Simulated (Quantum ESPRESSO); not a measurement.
# Na3TeBr (invented, antiperovskite type): band edges, effective masses and transport

How do electrons and holes move in Na3TeBr (invented, antiperovskite type)? Find the band edges, their curvature and the transport coefficients against doping.

Program: Quantum ESPRESSO 7.5. Level of theory: DFT PBE, scalar-relativistic, plane waves, GBRV ultrasoft pseudopotentials. Results are calculated unless marked as measured.

### 1. Set-up

It takes space group Pm-3m (No. 221, cubic). The conventional cell has a = 6.460 Å, b = 6.460 Å, c = 6.460 Å, α = 90.00°, β = 90.00°, γ = 90.00°. Nearest to Br lie 12 Na at 4.57 Å. Te has 6 Na at 3.23 Å nearest. Nearest to Na lie 2 Te at 3.23 Å. Farther neighbours and most contacts between anions are not listed.

### 2. A first look on a coarse mesh

A coarse mesh with broad smearing shows cheaply whether there is a gap and how far the cell is from rest. The later settings follow from it.

The input, probe.in:

```
 &control
    calculation='scf',
    prefix='x',
    outdir='./tmp',
    pseudo_dir='./pseudo',
    tprnfor=.true.,
    tstress=.true.,
    verbosity='high',
 /
 &system
    ibrav=0,
    nat=5,
    ntyp=3,
    ecutwfc=45.0,
    ecutrho=270.0,
    occupations='smearing',
    smearing='gaussian',
    degauss=0.01,
 /
 &electrons
    conv_thr=1.0d-07,
    mixing_beta=0.7,
    electron_maxstep=100,
 /
ATOMIC_SPECIES
 Br     79.9040  Br.upf
 Te    127.6000  Te.upf
 Na     22.9898  Na.upf
CELL_PARAMETERS angstrom
     6.460000000    0.000000000    0.000000000
     0.000000000    6.460000000    0.000000000
     0.000000000    0.000000000    6.460000000
ATOMIC_POSITIONS crystal
 Br     0.000000000   0.000000000   0.000000000
 Te     0.500000000   0.500000000   0.500000000
 Na     0.500000000   0.500000000   0.000000000
 Na     0.500000000   0.000000000   0.500000000
 Na     0.000000000   0.500000000   0.500000000
K_POINTS automatic
 4 4 4 0 0 0
```

Launch:

```
> OMP_NUM_THREADS=1 mpirun -n 4 pw.x -nk 4 -in probe.in > probe.out
```

Output:

```text
Program PWSCF v.7.5

     This program is part of the open-source Quantum ESPRESSO suite
     for quantum simulation of materials; please cite
         "P. Giannozzi et al., J. Phys.:Condens. Matter 21 395502 (2009);
         "P. Giannozzi et al., J. Phys.:Condens. Matter 29 465901 (2017);
         "P. Giannozzi et al., J. Chem. Phys. 152 154105 (2020);
     in publications or presentations arising from this work. More details at

     Message from routine setup:
     using ibrav=0 with symmetry is DISCOURAGED, use correct ibrav instead

     G-vector sticks info
     --------------------
     sticks:   dense  smooth     PW     G-vecs:    dense   smooth      PW
     Sum        3197    2129    601               136411    74125   11123

     Using Slab Decomposition

     bravais-lattice index     =            0
     lattice parameter (alat)  =      12.2076  a.u.
     unit-cell volume          =    1819.2574 (a.u.)^3
     number of atoms/cell      =            5
     number of atomic types    =            3
     number of electrons       =        40.00
     number of Kohn-Sham states=           24
     kinetic-energy cutoff     =      45.0000  Ry
     charge density cutoff     =     270.0000  Ry
     scf convergence threshold =      1.0E-07
     mixing beta               =       0.7000
     number of iterations used =            8  plain     mixing
     Exchange-correlation=  SLA  PW   PBX  PBC
                           (   1   4   3   4   0   0   0)

     celldm(1)=  12.207631  celldm(2)=   0.000000  celldm(3)=   0.000000
     celldm(4)=   0.000000  celldm(5)=   0.000000  celldm(6)=   0.000000

     crystal axes: (cart. coord. in units of alat)
               a(1) = (   1.000000   0.000000   0.000000 )
               a(2) = (   0.000000   1.000000   0.000000 )
               a(3) = (   0.000000   0.000000   1.000000 )

     reciprocal axes: (cart. coord. in units 2 pi/alat)
               b(1) = (  1.000000  0.000000  0.000000 )
               b(2) = (  0.000000  1.000000  0.000000 )
               b(3) = (  0.000000  0.000000  1.000000 )

     PseudoPot. # 1 for Br read from file:
     ./pseudo/Br.upf
     Pseudo is Ultrasoft + core correction, Zval =  7.0
     Using radial grid of  879 points,  6 beta functions with:
                l(1) =   0
                l(2) =   0
                l(3) =   1
                l(4) =   1
                l(5) =   2
                l(6) =   2
     Q(r) pseudized with  8 coefficients,  rinner =    1.100   1.100   1.100
                                                       1.100   1.100

     PseudoPot. # 2 for Te read from file:
     ./pseudo/Te.upf
     Pseudo is Ultrasoft + core correction, Zval =  6.0
     Using radial grid of  891 points,  5 beta functions with:
                l(1) =   0
                l(2) =   0
                l(3) =   1
                l(4) =   1
                l(5) =   2
     Q(r) pseudized with  6 coefficients,  rinner =    1.800   1.800   1.800
                                                       1.800   1.800

     PseudoPot. # 3 for Na read from file:
     ./pseudo/Na.upf
     Pseudo is Ultrasoft, Zval =  9.0
     Using radial grid of  819 points,  5 beta functions with:
                l(1) =   0
                l(2) =   0
                l(3) =   1
                l(4) =   1
                l(5) =   2
     Q(r) pseudized with  8 coefficients,  rinner =    1.250   1.250   1.250
                                                       1.250   1.250

     atomic species   valence    mass     pseudopotential
     Br                7.00    79.90400     Br( 1.00)
     Te                6.00   127.60000     Te( 1.00)
     Na                9.00    22.98980     Na( 1.00)

     48 Sym. Ops., with inversion, found

                                    s                        frac. trans.

      isym =  1     identity

 cryst.   s( 1) = (     1          0          0      )
                  (     0          1          0      )
                  (     0          0          1      )

 cart.    s( 1) = (  1.0000000  0.0000000  0.0000000 )
                  (  0.0000000  1.0000000  0.0000000 )
                  (  0.0000000  0.0000000  1.0000000 )

      isym =  2     180 deg rotation - cart. axis [0,0,1]

 cryst.   s( 2) = (    -1          0          0      )
                  (     0         -1          0      )
                  (     0          0          1      )

 cart.    s( 2) = ( -1.0000000  0.0000000  0.0000000 )
                  (  0.0000000 -1.0000000  0.0000000 )
                  (  0.0000000  0.0000000  1.0000000 )

      isym =  3     180 deg rotation - cart. axis [0,1,0]

 cryst.   s( 3) = (    -1          0          0      )
                  (     0          1          0      )
                  (     0          0         -1      )

 cart.    s( 3) = ( -1.0000000  0.0000000  0.0000000 )
                  (  0.0000000  1.0000000  0.0000000 )
                  (  0.0000000  0.0000000 -1.0000000 )

      isym =  4     180 deg rotation - cart. axis [1,0,0]

 cryst.   s( 4) = (     1          0          0      )
                  (     0         -1          0      )
                  (     0          0         -1      )

 cart.    s( 4) = (  1.0000000  0.0000000  0.0000000 )
                  (  0.0000000 -1.0000000  0.0000000 )
                  (  0.0000000  0.0000000 -1.0000000 )

      isym =  5     180 deg rotation - cart. axis [1,1,0]

 cryst.   s( 5) = (     0          1          0      )
[...]
cart.    s( 5) = (  0.0000000  1.0000000  0.0000000 )
[...]
isym =  6     180 deg rotation - cart. axis [1,-1,0]

 cryst.   s( 6) = (     0         -1          0      )
[...]
cart.    s( 6) = (  0.0000000 -1.0000000  0.0000000 )
[...]
isym =  7      90 deg rotation - cart. axis [0,0,-1]

 cryst.   s( 7) = (     0         -1          0      )
[...]
cart.    s( 7) = (  0.0000000  1.0000000  0.0000000 )
[...]
isym =  8      90 deg rotation - cart. axis [0,0,1]

 cryst.   s( 8) = (     0          1          0      )
[...]
cart.    s( 8) = (  0.0000000 -1.0000000  0.0000000 )
[...]
isym =  9     180 deg rotation - cart. axis [1,0,1]

 cryst.   s( 9) = (     0          0          1      )
[...]
cart.    s( 9) = (  0.0000000  0.0000000  1.0000000 )
[...]
isym = 10     180 deg rotation - cart. axis [-1,0,1]

 cryst.   s(10) = (     0          0         -1      )
[...]
-52.9385 -52.9385 -52.9385 -24.8705 -24.8705 -24.8705 -24.8703 -24.8703
   -24.8703 -24.8035 -24.8035 -24.8035 -13.1932  -9.7565  -1.6895  -1.5398
    -1.5398  -1.4292  -1.2602  -1.2602   1.3045   2.8687   2.9619   4.7126

     occupation numbers
     1.0000   1.0000   1.0000   1.0000   1.0000   1.0000   1.0000   1.0000
     1.0000   1.0000   1.0000   1.0000   1.0000   1.0000   1.0000   1.0000
     1.0000   1.0000   1.0000   1.0000   0.0000   0.0000   0.0000   0.0000

          k = 0.0000 0.0000-0.5000 (  9242 PWs)   bands (ev):

   -52.9385 -52.9385 -52.9385 -24.8705 -24.8704 -24.8704 -24.8704 -24.8704
   -24.8703 -24.8036 -24.8035 -24.8035 -13.1928  -9.7485  -1.8017  -1.5713
    -1.4216  -1.4216  -1.3726  -1.3726   1.9387   2.8043   3.1247   4.4042

     occupation numbers
     1.0000   1.0000   1.0000   1.0000   1.0000   1.0000   1.0000   1.0000
[...]
k = 0.0000 0.2500 0.2500 (  9294 PWs)   bands (ev):

[...]
occupation numbers
[...]
k = 0.0000 0.2500-0.5000 (  9278 PWs)   bands (ev):

[...]
occupation numbers
[...]
k = 0.0000-0.5000-0.5000 (  9300 PWs)   bands (ev):

[...]
occupation numbers
[...]
k = 0.2500 0.2500 0.2500 (  9273 PWs)   bands (ev):

[...]
occupation numbers
[...]
k = 0.2500 0.2500-0.5000 (  9254 PWs)   bands (ev):

[...]
occupation numbers
[...]
k = 0.2500-0.5000-0.5000 (  9280 PWs)   bands (ev):

[...]
occupation numbers
[...]
1.0000   1.0000   1.0000   1.0000   1.0000   1.0000   1.0000   1.0000
     1.0000   1.0000   1.0000   1.0000   0.0000   0.0000   0.0000   0.0000

          k =-0.5000-0.5000-0.5000 (  9328 PWs)   bands (ev):

   -52.9385 -52.9385 -52.9385 -24.8712 -24.8712 -24.8712 -24.8696 -24.8696
   -24.8696 -24.8064 -24.8022 -24.8022 -13.1913  -9.7162  -1.7101  -1.7101
    -1.7101  -1.5185  -1.5185  -1.5185   3.3003   3.3003   3.3003   4.0689

     occupation numbers
     1.0000   1.0000   1.0000   1.0000   1.0000   1.0000   1.0000   1.0000
     1.0000   1.0000   1.0000   1.0000   1.0000   1.0000   1.0000   1.0000
     1.0000   1.0000   1.0000   1.0000   0.0000   0.0000   0.0000   0.0000

     the Fermi energy is     0.1569 ev

!    total energy              =    -359.69299762 Ry
     estimated scf accuracy    <       0.00000006 Ry
     smearing contrib. (-TS)   =      -0.00000000 Ry
     internal energy E=F+TS    =    -359.69299762 Ry

     The total energy is F=E-TS. E is the sum of the following terms:
     one-electron contribution =    -309.27937057 Ry
     hartree contribution      =     158.64329500 Ry
     xc contribution           =     -83.53077416 Ry
     ewald contribution        =    -125.52614789 Ry

     convergence has been achieved in   8 iterations

     Forces acting on atoms (cartesian axes, Ry/au):

     atom    1 type  1   force =     0.00000000    0.00000000    0.00000000
     atom    2 type  2   force =     0.00000000    0.00000000    0.00000000
     atom    3 type  3   force =     0.00000000    0.00000000    0.00000000
     atom    4 type  3   force =     0.00000000    0.00000000    0.00000000
     atom    5 type  3   force =     0.00000000    0.00000000    0.00000000
     The non-local contrib.  to forces
     atom    1 type  1   force =     0.00000000    0.00000000    0.00000000
     atom    2 type  2   force =     0.00000000    0.00000000    0.00000000
     atom    3 type  3   force =     0.00000000    0.00000000    0.00000000
     atom    4 type  3   force =     0.00000000    0.00000000    0.00000000
     atom    5 type  3   force =     0.00000000    0.00000000    0.00000000
     The ionic contribution  to forces
     atom    1 type  1   force =    -0.00000000   -0.00000000   -0.00000000
     atom    2 type  2   force =     0.00000000    0.00000000    0.00000000
     atom    3 type  3   force =     0.00000000    0.00000000   -0.00000000
     atom    4 type  3   force =     0.00000000   -0.00000000    0.00000000
     atom    5 type  3   force =    -0.00000000    0.00000000    0.00000000
     The local contribution  to forces
     atom    1 type  1   force =    -0.00000000    0.00000000    0.00000000
[...]
The core correction contribution to forces
[...]
The Hubbard contrib.    to forces
[...]
atom    3 type  3   force =     0.00000000    0.00000000    0.00000000
     atom    4 type  3   force =     0.00000000    0.00000000    0.00000000
     atom    5 type  3   force =     0.00000000    0.00000000    0.00000000
     The SCF correction term to forces
     atom    1 type  1   force =     0.00000000    0.00000000    0.00000000
     atom    2 type  2   force =     0.00000000    0.00000000    0.00000000
     atom    3 type  3   force =    -0.00000000   -0.00000000   -0.00000000
     atom    4 type  3   force =     0.00000000   -0.00000000    0.00000000
     atom    5 type  3   force =    -0.00000000    0.00000000   -0.00000000

     Total force =     0.000000     Total SCF correction =     0.000000

     Computing stress (Cartesian axis) and pressure

          total   stress  (Ry/bohr**3)                   (kbar)     P=      -20.73
  -0.00014091   0.00000000   0.00000000          -20.73        0.00        0.00
   0.00000000  -0.00014091   0.00000000            0.00      -20.73        0.00
   0.00000000   0.00000000  -0.00014091            0.00        0.00      -20.73

     kinetic stress (kbar)   3466.59      0.00      0.00
                                0.00   3466.59      0.00
                                0.00      0.00   3466.59

     local   stress (kbar)   7712.54      0.00     -0.00
                                0.00   7712.54      0.00
                               -0.00      0.00   7712.54

     nonloc. stress (kbar) -10610.97      0.00      0.00
                                0.00 -10610.97      0.00
                                0.00      0.00 -10610.97

     hartree stress (kbar)   4275.96      0.00      0.00
                                0.00   4275.96     -0.00
                                0.00     -0.00   4275.96

     exc-cor stress (kbar)   1066.07      0.00      0.00
                                0.00   1066.07     -0.00
                                0.00     -0.00   1066.07

     corecor stress (kbar)  -2547.58     -0.00      0.00
                               -0.00  -2547.58     -0.00
                                0.00     -0.00  -2547.58

     ewald   stress (kbar)  -3383.35     -0.00     -0.00
                               -0.00  -3383.35     -0.00
                               -0.00     -0.00  -3383.35

     hubbard stress (kbar)      0.00      0.00      0.00
                                0.00      0.00      0.00
                                0.00      0.00      0.00

     DFT-D   stress (kbar)      0.00      0.00      0.00
[...]
XDM     stress (kbar)      0.00      0.00      0.00
[...]
dft-nl  stress (kbar)      0.00      0.00      0.00
                                0.00      0.00      0.00
                                0.00      0.00      0.00

     TS-vdW  stress (kbar)      0.00      0.00      0.00
                                0.00      0.00      0.00
                                0.00      0.00      0.00

     MDB     stress (kbar)      0.00      0.00      0.00
                                0.00      0.00      0.00
                                0.00      0.00      0.00

     3D-RISM stress (kbar)      0.00      0.00      0.00
                                0.00      0.00      0.00
                                0.00      0.00      0.00

     Writing all to output data dir ./tmp/x.save/ :
     XML data file, charge density, pseudopotentials, collected wavefunctions

   JOB DONE.
```

Run time: 33 s. Hardware: 4 MPI ranks of Arm Neoverse N1, shared host; peak memory 0.24 GiB.

Numbers from this step:

```yaml
free_energy: -4893.8725 eV
energy_per_atom: -978.7745 eV
volume_per_atom: 53.92 Å³
pressure: -2.073 GPa
gap_on_the_ground_state_mesh: 2.027 eV
```

The cell starts stretched (-2.1 GPa), and the mesh shows a gap of 2.03 eV.

(Continued in part 2 of 6.)

[Launcher and loader lines and one remark on files are left out of these logs.]

[Logs are printed without paths, hosts, clocks, repeated set-up lines and the standing remarks that a program may print on its own settings, such as how far it seeks lower states.]

[Hosts, paths, dates, database ids (printed as entryN), source tags and the programs' standing remarks are cut or masked in the printed files.]
